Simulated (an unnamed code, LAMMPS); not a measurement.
# How settings change the result for amorphous Zn24Cd12Se15S21 (72 atoms), part 3 of 3

One fixed geometry of amorphous Zn24Cd12Se15S21 (72 atoms) is solved on a ladder of settings. A setting counts as converged where the r.m.s. difference of forces stays under 1 % of the r.m.s. force.

unnamed code; Kohn-Sham DFT, PBE, PAW (set soft_2, large core), plane waves.

The cell: 24 Zn, 12 Cd, 15 Se and 21 S. The quench rate of 500 K/ps is many orders above laboratory rates. The network of bonds at the start is that of the classical potential that made the cell. Only the Γ point is sampled, in a cell whose shortest periodic width is 12 Å.

So far. Step 8 (Cutoff 500 eV): Forces differ from the reference by 0.30 meV/Å r.m.s., 0.068 % of their size, well within a tolerance of 1 %; the energy by -1.3 meV/atom. Step 9 (Functional revPBE): Forces differ from the reference by 21 meV/Å r.m.s., 4.8 % of their size; the pressure by +1.6 GPa.

### Step 10. Own harder PAW set (660 eV)

Another set of potentials is tried, to see how much of the result hangs on them. The valence count goes from 744 to 1086 electrons, so the frozen core changes too. Besides, the cutoff goes from 420 to 660 eV.

This step: Kohn-Sham DFT, PBE, PAW (dft set), plane waves (unnamed code).

File input.yaml:

```yaml
crystal:
  lattice:
    - [11.8708, 0.0, 0.0]
    - [0.0, 11.8708, 0.0]
    - [0.0, 0.0, 11.8708]
  atoms:
    [... the 72 atom lines of step 3 ...]
kpoints:
  mp_grid: { grid: [1, 1, 1] }
hamiltonian:
  xc: pbe
  pseudopotentials: { kind: paw, source: dft }
scf:
  occupations: { method: gaussian, width: 0.05 }
output:
  forces: true
  stress: true
  populations: true
  dos:
    method: { smearing: { sigma: 0.08 } }
    de: 0.1
    projected: { site_lists: { Cd: [Cd], S: [S], Se: [Se], Zn: [Zn] } }
  eigenvalues: true
```

The run is started by

```bash
$ dft run input.yaml --threads 4 --pin off --max-ram 8192MiB --backend cpu --events-out ev --progress --plain --runs-dir out
```

Numbers of over 12 decimals in the logs are rounded to 6 here.

What it wrote:

```text
[...]
Crystal: 72 atoms, lattice volume = 1672.784 Å³
Basis set: ecut = 660 eV, 64373 PW (Γ), exchange–correlation on 240×240×240 points (8 copies of the dense FFT grid, shifted against one another)
Bands: 652, of which v1, the nominal top of the filled ones, is band 543 counted from 1 (542 counted from 0)
Symmetry: 1 space group operations
[...]
k-points: 1
[...]
SCF iter   1: F=—  HF=-379709.113750 eV  |F-HF|=—  |Δ(HF+E_count)|=         —  Δρ=7.61e-2  dr2=2.48e2  ethr=3.10e-3  ⟨swp⟩=6.0  Hψ=2348  notcnv=0  defer=85
[...]
SCF iter  21: F=—  HF=-379669.708941 eV  |F-HF|=—  |Δ(HF+E_count)|=   3.59e-8  Δρ=1.91e-6  dr2=2.10e-7  ethr=3.39e-11  ⟨swp⟩=2.0  Hψ=623  notcnv=0  defer=101
SCF iter  22: F=-379669.708941 eV  HF=-379669.708941 eV  |F-HF|=6.61e-8  |Δ(HF+E_count)|=   8.73e-9  Δρ=1.32e-6  dr2=9.35e-8  ethr=9.21e-12  ⟨swp⟩=11.0  Hψ=3652  notcnv=0
SCF 1 converged in 22 iterations: F = -379669.708941 eV  dr2 = 9.35e-8
[...]
SCF converged after 22 iterations
Free energy (F): -379669.708941 eV
[...]
Internal energy: -379669.651977 eV  (E = F + TS)
E sigma→0 (E₀):  -379669.680459 eV
Entropy (-TS):   -0.056965 eV (-0.791 meV/atom)
Fermi energy:    8.010379 eV
[...]
Σ components = -379669.708941   (vs F -379669.708941, Δ=0.00e0)
--- Forces (eV/Å), atoms counted from 1 ---
  atom   1  Zn     0.09669302     0.48034446     0.62631540
  atom   2  Zn     0.86131314    -0.97376205     0.26098831
  atom   3  Zn     0.72089203     0.86270239     0.69667156
  atom   4  Zn    -0.20046213    -0.13490813     0.78173598
[...]
atom  72  S      1.02186480    -0.26535352    -0.24255345
  max |Σ_I F_I| component: 2.28e-5 eV/Å
--- Stress (GPa, compression-positive) ---
        0.353024       0.581005      -0.072978
        0.581005       0.708532       0.238077
       -0.072978       0.238077      -1.066652
  P = ⅓ Tr σ = -0.0017 GPa (-0.017 kbar)
--- Band table (eV) ---
[...]
--- Löwdin populations: 72 sites ---
  site symbol       q [e]
     0     Zn     18.7730
     1     Zn     18.8391
     2     Zn     18.8951
[...]
71      S      7.0460
  spilling = 0.007011 (of n_electrons = 1086.000000)
```

Elapsed: 50 s, on 4 threads of AMD EPYC 9R45, shared host; peak memory 5.7 GiB.

Keys that differ from the reference: hamiltonian.pseudopotentials.core removed and hamiltonian.pseudopotentials.source = "dft".

Forces differ from the reference by 1.3 meV/Å r.m.s., 0.30 % of their size. It took 50 s and 22 cycles; the reference's time can't be set against it, since the two runs asked for unlike analyses.

### Step 11. Dispersion D4

Semilocal functionals miss long-range dispersion, so a term for it is added. Such a term doesn't depend on the density, so the levels stay.

This step: Kohn-Sham DFT, PBE+D4, PAW (set soft_2, large core), plane waves (unnamed code).

input.yaml, the sections that differ from step 10:

```yaml
hamiltonian:
  xc: pbe
  pseudopotentials: { kind: paw, core: large }
  dispersion: d4
output:
  forces: true
  stress: true
  populations: true
  dos:
    method: { smearing: { sigma: 0.15 } }
    de: 0.1
    projected: { site_lists: { Cd: [Cd], S: [S], Se: [Se], Zn: [Zn] } }
  eigenvalues: true
# crystal, kpoints, scf: as in step 10
```

What it wrote:

```text
[...]
Crystal: 72 atoms, lattice volume = 1672.784 Å³
Basis set: ecut = 420 eV, 32675 PW (Γ), exchange–correlation on 160×160×160 points (8 copies of the dense FFT grid, shifted against one another)
Bands: 447, of which v1, the nominal top of the filled ones, is band 372 counted from 1 (371 counted from 0)
Symmetry: 1 space group operations
[...]
k-points: 1
[...]
SCF iter   1: F=—  HF=-236380.190831 eV  |F-HF|=—  |Δ(HF+E_count)|=         —  Δρ=3.58e-2  dr2=4.33e1  ethr=3.10e-3  ⟨swp⟩=7.0  Hψ=1715  notcnv=0  defer=49
[...]
SCF iter  21: F=—  HF=-236372.951622 eV  |F-HF|=—  |Δ(HF+E_count)|=   4.40e-8  Δρ=2.08e-6  dr2=1.60e-7  ethr=5.55e-11  ⟨swp⟩=2.0  Hψ=603  notcnv=0  defer=67
SCF iter  22: F=-236372.951622 eV  HF=-236372.951622 eV  |F-HF|=7.28e-8  |Δ(HF+E_count)|=   7.42e-9  Δρ=1.54e-6  dr2=9.26e-8  ethr=1.34e-11  ⟨swp⟩=14.0  Hψ=2430  notcnv=0
SCF 1 converged in 22 iterations: F = -236372.951622 eV  dr2 = 9.26e-8
[...]
SCF converged after 22 iterations
Free energy (F): -236372.951622 eV
[...]
Internal energy: -236372.894553 eV  (E = F + TS)
E sigma→0 (E₀):  -236372.923087 eV
Entropy (-TS):   -0.057069 eV (-0.793 meV/atom)
Fermi energy:    6.724237 eV
[...]
Σ components = -236372.951622   (vs F -236372.951622, Δ=0.00e0)
--- Forces (eV/Å), atoms counted from 1 ---
  atom   1  Zn     0.09023217     0.48093619     0.64007309
  atom   2  Zn     0.87034862    -0.98289464     0.27148877
  atom   3  Zn     0.72403595     0.87149565     0.69831233
  atom   4  Zn    -0.21111537    -0.12536710     0.78430758
[...]
atom  72  S      1.02479861    -0.28028750    -0.23701809
  max |Σ_I F_I| component: 3.15e-5 eV/Å
--- Stress (GPa, compression-positive) ---
       -1.819243       0.583874      -0.073576
        0.583874      -1.504276       0.236149
       -0.073576       0.236149      -3.273051
  P = ⅓ Tr σ = -2.1989 GPa (-21.989 kbar)
--- Band table (eV) ---
[...]
--- Löwdin populations: 72 sites ---
  site symbol       q [e]
     0     Zn     10.7670
     1     Zn     10.8342
     2     Zn     10.8816
[...]
71      S      7.0448
  spilling = 0.010426 (of n_electrons = 744.000000)
```

Wall time 20 s (4 threads); peak memory 2.4 GiB.

Forces differ from the reference by 9.7 meV/Å r.m.s., 2.2 % of their size; the pressure by -2.2 GPa.

### Step 12. Cost against change

Each row is set against the plane-wave reference (Kohn-Sham DFT, PBE, PAW (set soft_2, large core), plane waves; r.m.s. force component 0.444 eV/Å). Energies are set beside the reference only for runs with its functional, potentials and electron count. The program adds a Pulay correction for the finite basis to its stress, so pressure follows the cutoff otherwise than in a code without one. Times are for 4 threads of AMD EPYC 9R45, shared host. The reference's time includes ELF and grids, which some other runs skip.

```
                                   run  Δ force, r.m.s. (meV/Å)  share of r.m.s. force (%)  Δ energy (meV/atom)  Δ pressure (GPa)  cycles     time  host memory (GiB)
                             reference                        -                          -                    -                 -      22     35 s                2.4
functional r2SCAN (small core, 500 eV)                     86.4                       19.4                    -             -1.83      21     78 s                5.3
                         cutoff 200 eV                     69.7                       15.7                 4387           -0.0403      20     19 s                1.2
              support functions medium                    0.599                      0.135                -1.69            0.0066      18  1.9 min                2.9
                       functional BLYP                     49.0                       11.0                    -              3.51      23     19 s                2.5
                         cutoff 500 eV                    0.304                     0.0684                -1.27           -0.0053      22     22 s                3.1
                     functional revPBE                     21.4                       4.82                    -              1.55      22     18 s                2.5
           own harder PAW set (660 eV)                     1.33                      0.299                    -            0.0137      22     50 s                5.7
                         dispersion D4                     9.74                       2.19                    -             -2.18      22     20 s                2.4
```

### Step 13. The reference in detail

With the settings judged, the reference run is read for its physics.

Length of the force by element:

```
element  coordination  atoms  mean length of the force (eV/Å)  spread  least   most
     Cd           all     12                            0.556   0.158  0.298  0.901
      S           all     21                            0.808   0.337  0.048   1.36
     Se           all     15                            0.699   0.287  0.197   1.31
     Zn           all     24                            0.693   0.319   0.14   1.33
```

States in the cell by windows of 1 eV, zero at the Fermi level; the larger projections on atomic orbitals stand beside the total:

```
from (eV)  to (eV)  total   Zn d   S p   Cd d  Se p  Zn s   S s
      -14      -13   33.8    0.5   0.2    0.7   0.1   2.8  13.9
      -13      -12   29.2    0.7   0.2    0.8   0.2   1.1  16.3
      -12      -11    8.9    0.3   0.1    0.1   0.1   0.3   5.8
      -11      -10    0.0    0.0   0.0    0.0   0.0   0.0   0.0
      -10       -9    1.7    0.0   0.0    1.6   0.0   0.0   0.0
       -9       -8  118.1    0.8   1.6  112.5   1.7   0.3   0.4
       -8       -7  110.4  103.2   3.9    0.7   1.2   0.8   0.2
       -7       -6  129.8  123.6   2.3    0.5   1.5   0.6   0.6
       -6       -5   29.5    3.2  10.9    0.4   5.4   6.4   0.6
       -5       -4   34.7    2.0  12.7    0.5  10.2   3.9   0.8
       -4       -3   35.8    1.5  17.5    0.5  11.5   1.5   0.6
       -3       -2   52.7    1.9  27.9    0.8  18.2   0.8   0.3
       -2       -1   46.5    1.5  21.8    0.6  18.9   0.8   0.3
       -1        0   16.0    0.2   7.1    0.1   5.5   1.0   0.2
        0        1   14.4    0.1   4.1    0.1   3.4   2.5   0.2
        1        2   16.5    0.1   2.6    0.0   2.0   4.9   0.4
        2        3   25.8    0.1   3.3    0.0   2.8   6.2   0.6
        3        4   31.4    0.1   3.0    0.0   2.2   5.6   0.3
        4        5   38.2    0.0   1.9    0.0   1.3   2.8   0.1
```

The stored curve holds about 647 of the 744 electrons; the rest, give or take the few that broadening carries across the Fermi level, lie in deeper levels below its range.

The levels nearest the highest filled one (over half full), pooled over k-points and spins:

```
level less the highest filled one (eV)  occupation
                                -0.457           2
                                -0.408           2
                                -0.224           2
                                -0.161           2
                               -0.0374        1.90
                                     0        1.44
                                0.0364       0.657
                                 0.124       0.003
                                 0.228           0
                                 0.394           0
                                 0.421           0
                                 0.905           0
```

Valence density in the bc plane at fractional x = 0.081, with atoms of Zn and Cd and Se and S within 0.2 Å of it. It is the smooth field of the valence electrons, not physical close to the nuclei.

Values in e/Å³, 13 rows by 16 columns, each cell a mean:
```
 0  0  0  7 12  1  0  1  0  0  0  0  0  0  0  0
 0  0  0  0  0  0  0  0  2  3  0  1  1  0  0  0
 0  0  0  0  0  0  0  0  1  1  0  0  0  0  1  0
 0  0  0  0  0  0  1  1  0  0  0  0  0  1  0  1
 0  0  0  0  0  0  1  1  0  0  0  0  0  0  1  0
 0  0  0  0  0  0  0  0  0  0  0  0  8  8  0  0
 0  0  0  0  0  0  0  0  0  0  0  0  2  2  0  0
 0  0  0  0  0  0  1  1  1  0  0  0  0  0  1  0
 0  0  0  0  0  0  1  1  1  0  0  1  0  0  0  0
 0  0  1  1  0  0  0  0  0  0  1  1  1  0  0  0
 0  0  1  1  0  0  0  0  0  0  0  1  1  0  0  0
 0  0  0  0  0  0  0  1  0  0  0  0  1  3  0  0
 0  0  0  3  5  1  1  0  1  0  0  0  1  2  0  0
```
Columns run along b (11.9 Å), rows up along c (11.9 Å). Atoms in or near the plane, at fractional coordinates: Zn at (0.81, 0.55), Cd at (0.25, 0.97), Se at (0.45, 0.04), Se at (0.91, 0.73), Se at (0.46, 0.37), Se at (0.18, 0.20), S at (0.72, 0.25).

ELF in the bc plane at fractional x = 0.081, with atoms of Zn and Cd and Se and S within 0.2 Å of it. It is the smooth field of the valence electrons, not physical close to the nuclei.

Ten even steps from '0' (0.00) to '9' (0.89), each cell a mean:
```
000012479742599897421125664311000
000012356531357642221158998731000
000001122211011123443159999841111
200001111100001124553148999733554
620000100000245422332125765467898
741000000014788974211001223672159
731111100027985698410000015871028
521221100037973588410000014898678
312221100016899996212332112357765
111111110002578752125653210012322
011112221000011111135653100001110
100123321000011111123432110012321
311112111111467764211111111236765
421111111113799898520000001478887
321111111114893039731012211378997
211122221114883039731267763147885
112357764212689898412787898412443
125898898510257764115982179720011
148981069830011110016996589730000
158981069830011211004899986321000
037899998510357875200356422111100
013577653213788898620011110001110
000122122214871039841001111011210
000012356533882049841001111111110
```
Columns run along b (11.9 Å), rows up along c (11.9 Å). Atoms in or near the plane, at fractional coordinates: Zn at (0.81, 0.55), Cd at (0.25, 0.97), Se at (0.45, 0.04), Se at (0.91, 0.73), Se at (0.46, 0.37), Se at (0.18, 0.20), S at (0.72, 0.25).

### Step 14. Local order

These statistics describe the geometry on which the runs were made.

Density 4.74 g/cm³, 23.23 Å³ an atom.

Pair distribution functions g(r), in bins of 0.2 Å:

```
r (Å)  total  Zn-Zn   Zn-S  Zn-Se  Zn-Cd   S-S  S-Se
 2.20   0.05   0.00   0.26   0.00   0.00  0.00  0.00
 2.40   2.78   0.00  10.74   3.76   0.00  0.00  0.00
 2.60   1.97   0.36   1.79   3.92   0.00  0.00  0.32
 2.80   0.73   0.59   0.86   0.48   0.00  0.00  0.28
 3.00   0.37   1.00   0.14   0.62   0.00  0.99  0.25
 3.20   0.40   1.35   0.27   0.00   0.00  0.85  0.00
 3.40   0.35   0.39   0.12   0.15   0.00  0.76  0.70
 3.60   1.21   2.30   1.24   0.28   0.72  3.46  1.30
 3.80   1.49   2.88   0.74   0.64   2.38  1.88  2.31
 4.00   1.72   2.04   0.90   0.80   2.77  2.83  3.54
 4.20   1.63   1.71   1.42   0.74   2.21  1.38  2.52
 4.40   1.08   1.08   0.95   1.32   1.21  0.32  0.99
 4.60   1.01   0.66   0.45   1.85   1.21  1.30  0.81
 4.80   0.77   1.12   0.98   0.88   0.40  0.00  0.46
 5.00   0.77   0.28   0.90   1.11   0.37  0.49  0.50
 5.20   0.78   0.85   0.83   1.37   0.51  0.56  0.24
 5.40   0.68   0.56   0.77   0.51   0.64  0.52  1.16
 5.60   0.83   0.52   1.47   0.59   0.83  0.57  0.41
 5.80   0.99   1.11   1.52   1.05   0.56  0.90  0.94
```

Bonds by pair of elements; cutoffs follow the first minimum of g(r), held within bounds set by covalent radii, and pairs that aren't listed don't count as bonded:

```
pair A-B  cutoff (Å)  bonds  mean length (Å)  spread (Å)  shortest (Å)  B about A  A about B
    Zn-S        2.98     62             2.46       0.121          2.29       2.58       2.95
   Zn-Se        2.88     28             2.53       0.104          2.39       1.17       1.87
    S-Cd        3.18     17             2.59       0.098          2.47       0.81       1.42
   Se-Cd        3.09     26             2.68       0.118          2.50       1.73       2.17
```

The cutoff for Se-Cd falls short of the minimum of g(r), so counts run low and odd coordinations can be artefacts.

How many atoms have how many bonded neighbours:

```
element  mean  2  3   4  5
     Cd  3.58  0  5   7  0
      S  3.76  0  7  12  2
     Se   3.6  1  5   8  1
     Zn  3.75  0  6  18  0
```

Rings of the network by King's shortest-path rule, up to 12 atoms, one path for each pair of neighbours; H, halogens, alkali and alkaline-earth atoms are left out, and the last column divides by all other atoms, bonded or not:

```
ring size (atoms)  rings  per network atom
                4      4             0.056
                6     73              1.01
                8     48             0.667
               10      6             0.083
```

First main peaks of g(r), for some of the pairs, lie near 2.4 Å (Zn-S), 2.5 Å (Zn-Se), 3.9 Å (Zn-Cd), 3.6 Å (S-S) and 4.1 Å (S-Se). Rings of 6 atoms are the most common (56 % of those counted); sizes run from 4 to 10.

The surroundings of Se43, picked at random, nearest first, numbered as they follow in the input and with coordinates relative to it.

```
atom      x      y      z  distance (Å)  bonds     Fx     Fy  Fz (eV/Å)
Se43   0.00   0.00   0.00          0.00      3   0.07   0.61      -0.64
Zn11   0.20  -1.24  -2.17          2.51      4  -1.04   0.44      -0.23
 S67  -0.59  -1.80   1.75          2.58      4  -0.77   0.29       0.45
Cd26   2.02   0.94   1.49          2.68      4  -0.34   0.12       0.17
Cd33  -0.90   2.35  -1.17          2.78      4  -0.48  -0.71      -0.28
Zn13  -2.32  -2.55   0.13          3.45      4  -0.05   0.03      -0.58
 S69  -1.18  -3.16  -2.05          3.95      3  -0.22   0.26       0.86
Se41  -1.80   3.36   1.13          3.98      3  -0.18  -0.64       0.30
 S68  -0.79   0.11  -3.92          4.00      3   0.77   0.25       0.66
Zn10  -3.00  -0.78   2.56          4.02      4  -0.23   0.17      -0.48
 S72   4.03  -0.02   0.42          4.05      4   1.02  -0.26      -0.24
Se45   2.32  -2.30  -2.49          4.11      4   0.73  -0.18      -0.03
```

The column of bonds counts only the pairs Zn-S within 2.98 Å, Zn-Se within 2.88 Å, S-Cd within 3.18 Å, Se-Cd within 3.09 Å; other neighbours, such as metal atoms beside each other in a compound, aren't counted, and periodic images can show an atom twice.

### Step 15. Outcome

| Item | Value |
| --- | --- |
| free energy per atom | -3282.6519 eV/atom |
| pressure | -0.01536 GPa |
| r.m.s. force component | 0.4444 eV/Å |
| wall time of the 9 DFT runs | 6.2 min |

Tightening the reference moves its forces by 0.068 % with a cutoff of 500 eV, within the tolerance. No finished run tests a denser k-mesh on its own, so convergence there is open, and in a cell without a clear gap sampling can be the largest error. Of the other numerical variants, support functions medium (0.13 %) stays within 1 % of the reference; cutoff 200 eV (16 %) lies over 1 %. Among the changes of functional, dispersion, potentials or spin set against this reference that can be judged, functional BLYP moves the forces most, by 49 meV/Å r.m.s. (11 %). Left aside here: functional r2SCAN (small core, 500 eV) (86 meV/Å). At 72 atoms the run with support functions medium takes roughly 3.2 times the time of plane waves (whose run also made extra analyses, so the like-for-like ratio is larger), in 18 SCF cycles against 22. Differences between support functions and plane waves include what basis error the plane-wave run still has.

Counting bands leaves a spacing of only 0.036 eV (at Γ alone), which the smearing bridges: 3 levels are partly filled by over 2 %, so a gap, if any, is small at this level.

What to keep in mind: The force components of 0.44 eV/Å r.m.s. hold both thermal displacement and the mismatch between the potential that made the cell and DFT. The pressure of a single frame lacks the kinetic term.

[Logs are printed without paths, hosts, clocks, repeated set-up lines and the standing remarks that a program may print on its own settings, such as how far it seeks lower states.]

[Hosts, paths, dates, database ids (printed as entryN), source tags and the programs' standing remarks are cut or masked in the printed files.]
